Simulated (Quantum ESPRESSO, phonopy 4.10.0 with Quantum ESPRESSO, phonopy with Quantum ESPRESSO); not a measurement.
## C, 1 layer: zone-centre modes from displaced atoms

Is this structure of C, 1 layer stable at the zone centre?

Method: DFT PBEsol+D3, plane waves, GBRV ultrasoft pseudopotentials (first level), in Quantum ESPRESSO 7.5.

**1. The starting structure**

The cell holds 2 atoms: 2 C. Cell: a = 2.460 Å, b = 2.460 Å, c = 15.000 Å, α = 90.0°, β = 90.0°, γ = 120.0°. Vacuum lies along c.

Structure file:

```cif
data_structure
_symmetry_space_group_name_H-M 'P 1'
_symmetry_Int_Tables_number 1
_cell_length_a 2.4600
_cell_length_b 2.4600
_cell_length_c 15.0000
_cell_angle_alpha 90.000
_cell_angle_beta 90.000
_cell_angle_gamma 120.000
_cell_volume 78.61
loop_
_atom_site_label
_atom_site_type_symbol
_atom_site_fract_x
_atom_site_fract_y
_atom_site_fract_z
_atom_site_occupancy
C1 C 0.00000 0.00000 0.50000 1
C2 C 0.33333 0.66667 0.50000 1
```

**2. Relaxing the cell, Quantum ESPRESSO PBEsol+D3**

A level has its own equilibrium cell, which is sought here; levels that aren't relaxed below take the first one's cell. Plane waves with GBRV ultrasoft potentials: the basis doesn't move with the atoms and converges with the cutoff.

Input file relax.py:

```python
import os
import numpy as np
from ase.io import read, write
from ase.calculators.espresso import Espresso, EspressoProfile
from ase.constraints import FixSymmetry
from ase.optimize import BFGS
from ase.filters import FrechetCellFilter

def calculator(label):
    return Espresso(profile=EspressoProfile(command='mpirun -n 8 pw.x -nk 8', pseudo_dir=os.path.abspath('pseudo')), directory=label,
                    pseudopotentials={'C': 'C.upf'}, kpts=(15, 15, 1),
                    input_data=dict(ecutwfc=61.0, ecutrho=366.0, occupations='smearing', smearing='fd', degauss=0.00735, conv_thr=1e-10,
                                    mixing_beta=0.7, electron_maxstep=200, tprnfor=True, tstress=True, vdw_corr='dft-d3', dftd3_version=3))

atoms = read('POSCAR')
atoms.set_constraint(FixSymmetry(atoms, symprec=1e-3))
atoms.calc = calculator('relax')
opt = BFGS(FrechetCellFilter(atoms, mask=[1, 1, 0, 0, 0, 1]), trajectory='relax.traj')
if not opt.run(fmax=0.002, steps=80):
    raise RuntimeError('relaxation not converged')
print('cell', atoms.cell.cellpar().round(4), 'volume per atom', round(atoms.get_volume() / len(atoms), 4))
```

Input file POSCAR:

```
C 
 1.0000000000000000
     1.2300000000000000   -2.1304224933097191    0.0000000000000000
     1.2300000000000000    2.1304224933097191    0.0000000000000000
     0.0000000000000000    0.0000000000000000   15.0000000000000000
 C  
   2
Direct
 -0.0000000000000000  0.0000000000000000  0.5000000000000000
  0.3333333333333333  0.6666666666666666  0.5000000000000000
```

The run is started by

```
$ python relax.py
```

Output:

```text
[clock times left out]
Step          Energy          fmax
BFGS:    0     -312.310720        0.027247
BFGS:    1     -312.310734        0.013745
BFGS:    2     -312.310736        0.000000
cell [  2.459   2.459  15.     90.     90.    120.   ] volume per atom 39.2754
```

The job ended after 12 s (8 MPI ranks of Arm Neoverse V1, shared host).

Little changed from the start: no atom moved by 0.005 Å and no cell edge by 0.1 %.

Numbers from this step:

| Item | Value |
| --- | --- |
| area per atom | 2.618 Å² |

The cutoff is raised for this step, since the stress converges more slowly than the forces and a low one would shrink the cell.

**3. Forces on displaced atoms, Quantum ESPRESSO PBEsol+D3 (own cell)**

At the zone centre all cells move alike, so single atoms of the unit cell are moved, by 0.02 Å along the few directions that symmetry leaves unlike. In this tall cell the chosen directions point almost along c, so the in-plane shifts are only some thousandths of an Å and the in-plane and shear modes carry more noise.

Input file forces.py:

```python
import os
import numpy as np
from ase.io import read, write
from ase.calculators.espresso import Espresso, EspressoProfile
from glob import glob

def calculator(label):
    return Espresso(profile=EspressoProfile(command='mpirun -n 8 pw.x -nk 8', pseudo_dir=os.path.abspath('pseudo')), directory=label,
                    pseudopotentials={'C': 'C.upf'}, kpts=(15, 15, 1),
                    input_data=dict(ecutwfc=45.0, ecutrho=270.0, occupations='smearing', smearing='fd', degauss=0.00735, conv_thr=1e-10,
                                    mixing_beta=0.7, electron_maxstep=200, tprnfor=True, tstress=False, vdw_corr='dft-d3', dftd3_version=3))

forces = []
for name in sorted(glob('POSCAR-*')):
    atoms = read(name, format='vasp')
    atoms.calc = calculator(name.replace('POSCAR', 'disp'))
    forces.append(atoms.get_forces())
    print(name, 'energy', round(atoms.get_potential_energy(), 6), 'eV  largest force', round(float(abs(forces[-1]).max()), 5), 'eV/A', flush=True)
np.save('forces.npy', np.array(forces))
```

Input file POSCAR:

```
C 
 1.0000000000000000
     1.2295170251812289   -2.1295859563848318    0.0000000000000000
     1.2295170251812289    2.1295859563848318    0.0000000000000000
     0.0000000000000000    0.0000000000000000   15.0000000000000000
 C  
   2
Direct
 -0.0000000000000000 -0.0000000000000000  0.5000000000000000
  0.3333333333333334  0.6666666666666666  0.5000000000000000
```

Input file displace.py:

```python
import phonopy
from phonopy.interface.calculator import read_crystal_structure, write_supercells_with_displacements

cell, info = read_crystal_structure('POSCAR', interface_mode='vasp')
ph = phonopy.Phonopy(cell, supercell_matrix=[1, 1, 1], primitive_matrix='P')
ph.generate_displacements(distance=0.02)
write_supercells_with_displacements('vasp', ph.supercell, ph.supercells_with_displacements)
ph.save('phonopy_disp.yaml')
print(len(ph.supercells_with_displacements), 'displaced supercells of', len(ph.supercell), 'atoms')
```

The run is started by

```
$ python displace.py
$ python forces.py
```

Output:

```text
POSCAR-001 energy -312.303566 eV  largest force 0.33678 eV/A
```

The job ended after 5.1 s (8 MPI ranks).

The largest force component is 0.34 eV/Å. The forces are taken at 45 Ry, well under the cutoff of the relaxation, so they carry a larger basis error.

**4. From forces to phonons, Quantum ESPRESSO PBEsol+D3 (own cell)**

Forces over shifts give the constants, symmetry fills in the rest, and the drift of the forces is removed so that the acoustic modes vanish at Γ.

Input file phonons.py:

```python
import numpy as np
import phonopy

ph = phonopy.load('phonopy_disp.yaml', produce_fc=False, is_nac=False)
f = np.load('forces.npy')
ph.forces = f - f.mean(axis=1, keepdims=True)
ph.produce_force_constants()
ph.symmetrize_force_constants()
ph.run_qpoints([[0, 0, 0]])
print('THz', np.round(ph.qpoints.frequencies[0], 3))
ph.set_irreps([0, 0, 0], degeneracy_tolerance=0.05)
ph.show_irreps()
```

The run is started by

```
$ python phonons.py
```

Output:

```text
THz [-0.    -0.     0.    26.353 46.304 46.304]

-------------------------------
  Irreducible representations
-------------------------------
q-point: [0. 0. 0.]
Point group: 6/mmm
Point group at q-point: 6/mmm

Original rotation matrices:

     1         2         3         4         5         6
 --------  --------  --------  --------  --------  --------
  1  0  0  -1  0  0   1 -1  0  -1  1  0   0 -1  0   0  1  0
  0  1  0   0 -1  0   1  0  0  -1  0  0   1 -1  0  -1  1  0
  0  0  1   0  0 -1   0  0  1   0  0 -1   0  0  1   0  0 -1

     7         8         9        10        11        12
 --------  --------  --------  --------  --------  --------
 -1  0  0   1  0  0  -1  1  0   1 -1  0   0  1  0   0 -1  0
  0 -1  0   0  1  0  -1  0  0   1  0  0  -1  1  0   1 -1  0
  0  0  1   0  0 -1   0  0  1   0  0 -1   0  0  1   0  0 -1

    13        14        15        16        17        18
 --------  --------  --------  --------  --------  --------
  1  0  0  -1  0  0   1 -1  0  -1  1  0   0 -1  0   0  1  0
  1 -1  0  -1  1  0   0 -1  0   0  1  0  -1  0  0   1  0  0
  0  0 -1   0  0  1   0  0 -1   0  0  1   0  0 -1   0  0  1

    19        20        21        22        23        24
 --------  --------  --------  --------  --------  --------
 -1  0  0   1  0  0  -1  1  0   1 -1  0   0  1  0   0 -1  0
 -1  1  0   1 -1  0   0  1  0   0 -1  0   1  0  0  -1  0  0
  0  0 -1   0  0  1   0  0 -1   0  0  1   0  0 -1   0  0  1

Transformation matrix:

 0.000  1.000  0.000
-1.000  1.000  0.000
 0.000  0.000  1.000

Rotation matrices after transformation matrix:

     E         i        C6        S3        C3        S6
 --------  --------  --------  --------  --------  --------
  1  0  0  -1  0  0   1 -1  0  -1  1  0   0 -1  0   0  1  0
  0  1  0   0 -1  0   1  0  0  -1  0  0   1 -1  0  -1  1  0
  0  0  1   0  0 -1   0  0  1   0  0 -1   0  0  1   0  0 -1

    C2        sgh       C3        S6        C6        S3
 --------  --------  --------  --------  --------  --------
 -1  0  0   1  0  0  -1  1  0   1 -1  0   0  1  0   0 -1  0
  0 -1  0   0  1  0  -1  0  0   1  0  0  -1  1  0   1 -1  0
  0  0  1   0  0 -1   0  0  1   0  0 -1   0  0  1   0  0 -1

   C2''       sgv       C2'       sgd      C2''       sgv
 --------  --------  --------  --------  --------  --------
  0 -1  0   0  1  0  -1  0  0   1  0  0  -1  1  0   1 -1  0
 -1  0  0   1  0  0  -1  1  0   1 -1  0   0  1  0   0 -1  0
  0  0 -1   0  0  1   0  0 -1   0  0  1   0  0 -1   0  0  1

    C2'       sgd      C2''       sgv       C2'       sgd
 --------  --------  --------  --------  --------  --------
  0  1  0   0 -1  0   1  0  0  -1  0  0   1 -1  0  -1  1  0
  1  0  0  -1  0  0   1 -1  0  -1  1  0   0 -1  0   0  1  0
  0  0 -1   0  0  1   0  0 -1   0  0  1   0  0 -1   0  0  1

Character table:

  1 (  -0.000): Not found. Try adjusting tolerance value in IRREPS.
    ( 3,   0.0) ( 3, 180.0) ( 2,   0.0) ( 2, 180.0) ( 0,   0.0) ( 0,   0.0)
    ( 1, 180.0) ( 1,   0.0) ( 0,   0.0) ( 0,   0.0) ( 2,   0.0) ( 2, 180.0)
    ( 1, 180.0) ( 1,   0.0) ( 1, 180.0) ( 1,   0.0) ( 1, 180.0) ( 1,   0.0)
    ( 1, 180.0) ( 1,   0.0) ( 1, 180.0) ( 1,   0.0) ( 1, 180.0) ( 1,   0.0)

  4 (  26.353): B1g
    ( 1,   0.0) ( 1,   0.0) ( 1, 180.0) ( 1, 180.0) ( 1,   0.0) ( 1,   0.0)
    ( 1, 180.0) ( 1, 180.0) ( 1,   0.0) ( 1,   0.0) ( 1, 180.0) ( 1, 180.0)
    ( 1, 180.0) ( 1, 180.0) ( 1,   0.0) ( 1,   0.0) ( 1, 180.0) ( 1, 180.0)
    ( 1,   0.0) ( 1,   0.0) ( 1, 180.0) ( 1, 180.0) ( 1,   0.0) ( 1,   0.0)

  5 (  46.304): E2g
    ( 2,   0.0) ( 2,   0.0) ( 1, 180.0) ( 1, 180.0) ( 1, 180.0) ( 1, 180.0)
    ( 2,   0.0) ( 2,   0.0) ( 1, 180.0) ( 1, 180.0) ( 1, 180.0) ( 1, 180.0)
    ( 0,   0.0) ( 0,   0.0) ( 0,   0.0) ( 0,   0.0) ( 0,   0.0) ( 0,   0.0)
    ( 0,   0.0) ( 0,   0.0) ( 0,   0.0) ( 0,   0.0) ( 0,   0.0) ( 0,   0.0)
```

Worked out from the results:

| Item | Value |
| --- | --- |
| highest optical zone-centre mode (no LO-TO term) | 1545 cm⁻¹ |
| lowest optical zone-centre mode | 879.0 cm⁻¹ |

No LO-TO term; unit eigenvectors of the mass-weighted matrix. Modes at Γ:

| mode | frequency (cm⁻¹) |
| --- | --- |
| 1 | 0.0 |
| 2 | 0.0 |
| 3 | 0.0 |
| 4 | 879.0 |
| 5 | 1544.5 |
| 6 | 1544.5 |

Displacements in mode 4 (879.0 cm⁻¹), the largest set to 1:
```
C1   0.00  0.00  1.00
C2   0.00  0.00 -1.00
```

Displacements in mode 6 (1544.5 cm⁻¹), the largest set to 1:
```
C1   1.00  0.00  0.00
C2  -1.00  0.00  0.00
```

The lowest optical mode at Γ lies at 879 cm⁻¹.

**5. Relaxing the cell, Quantum ESPRESSO LDA**

A level has its own equilibrium cell, which is sought here; levels that aren't relaxed below take the first one's cell. Plane waves with JTH PAW potentials: the basis doesn't move with the atoms and converges with the cutoff.

The potential files change with the level, under the same file names as before.

This step: DFT LDA, scalar-relativistic, plane waves, JTH PAW pseudopotentials (Quantum ESPRESSO 7.5).

Edit relax.py of step 2 so:

```diff
@@ -11,4 +11,4 @@
                     pseudopotentials={'C': 'C.upf'}, kpts=(15, 15, 1),
-                    input_data=dict(ecutwfc=61.0, ecutrho=366.0, occupations='smearing', smearing='fd', degauss=0.00735, conv_thr=1e-10,
-                                    mixing_beta=0.7, electron_maxstep=200, tprnfor=True, tstress=True, vdw_corr='dft-d3', dftd3_version=3))
+                    input_data=dict(ecutwfc=68.0, ecutrho=340.0, occupations='smearing', smearing='fd', degauss=0.00735, conv_thr=1e-10,
+                                    mixing_beta=0.7, electron_maxstep=200, tprnfor=True, tstress=True))
```

POSCAR is that of step 3.

The run is started by

```
$ python relax.py
```

Output:

```text
[clock times left out]
Step          Energy          fmax
BFGS:    0     -484.920937        0.453828
BFGS:    1     -484.925425        0.231162
BFGS:    2     -484.926937        0.003452
BFGS:    3     -484.926938        0.000036
cell [  2.443   2.443  15.     90.     90.    120.   ] volume per atom 38.7637
```

Wall time 17 s (8 MPI ranks); 2.1 min of CPU time.

Relaxation path:

| step | energy less that of the first step (eV) | volume (Å³) |
| --- | --- | --- |
| 1 | 0.0000 | 78.55 |
| 2 | -0.0045 | 78.04 |
| 3 | -0.0060 | 77.52 |
| 4 | -0.0060 | 77.53 |

| cell as run | before | after | change |
| --- | --- | --- | --- |
| a (Å) | 2.459 | 2.443 | -0.7 % |
| b (Å) | 2.459 | 2.443 | -0.7 % |

The relaxed structure:

```
CELL_PARAMETERS angstrom
1.22148 -2.11567 0.00000
1.22148 2.11567 0.00000
0.00000 0.00000 15.00000
ATOMIC_POSITIONS crystal
C 0.00000 0.00000 0.50000
C 0.33333 0.66667 0.50000
```

Worked out from the results:

```
area per atom : 2.584 Å²
```

The cutoff is raised for this step, since the stress converges more slowly than the forces and a low one would shrink the cell.

**6. Displaced cells, Quantum ESPRESSO LDA (own cell)**

In this tall cell the chosen directions point almost along c, so the in-plane shifts are only some thousandths of an Å and the in-plane and shear modes carry more noise.

Edit forces.py of step 3 so:

```diff
@@ -9,4 +9,4 @@
                     pseudopotentials={'C': 'C.upf'}, kpts=(15, 15, 1),
-                    input_data=dict(ecutwfc=45.0, ecutrho=270.0, occupations='smearing', smearing='fd', degauss=0.00735, conv_thr=1e-10,
-                                    mixing_beta=0.7, electron_maxstep=200, tprnfor=True, tstress=False, vdw_corr='dft-d3', dftd3_version=3))
+                    input_data=dict(ecutwfc=50.0, ecutrho=250.0, occupations='smearing', smearing='fd', degauss=0.00735, conv_thr=1e-10,
+                                    mixing_beta=0.7, electron_maxstep=200, tprnfor=True, tstress=False))
```

Input file POSCAR:

```
C 
 1.0000000000000000
     1.2214809059828042   -2.1156669896374796    0.0000000000000000
     1.2214809059828042    2.1156669896374796    0.0000000000000000
     0.0000000000000000    0.0000000000000000   15.0000000000000000
 C  
   2
Direct
 -0.0000000000000000 -0.0000000000000000  0.5000000000000000
  0.3333333333333333  0.6666666666666666  0.5000000000000000
```

displace.py is that of step 3.

The run is started by

```
$ python displace.py
$ python forces.py
```

Output:

```text
POSCAR-001 energy -484.913878 eV  largest force 0.35337 eV/A
```

It took 7.5 s on 8 MPI ranks; 55 s of CPU time.

The largest force component is 0.35 eV/Å. The forces are taken at 50 Ry, well under the cutoff of the relaxation, so they carry a larger basis error.

(Part 1 of 2 ends here.)

[Host names and launcher messages were left out of these logs when they were recorded.]

[Logs are printed without paths, hosts, clocks, repeated set-up lines and the standing remarks that a program may print on its own settings, such as how far it seeks lower states.]

[Hosts, paths, dates, database ids (printed as entryN), source tags and the programs' standing remarks are cut or masked in the printed files.]
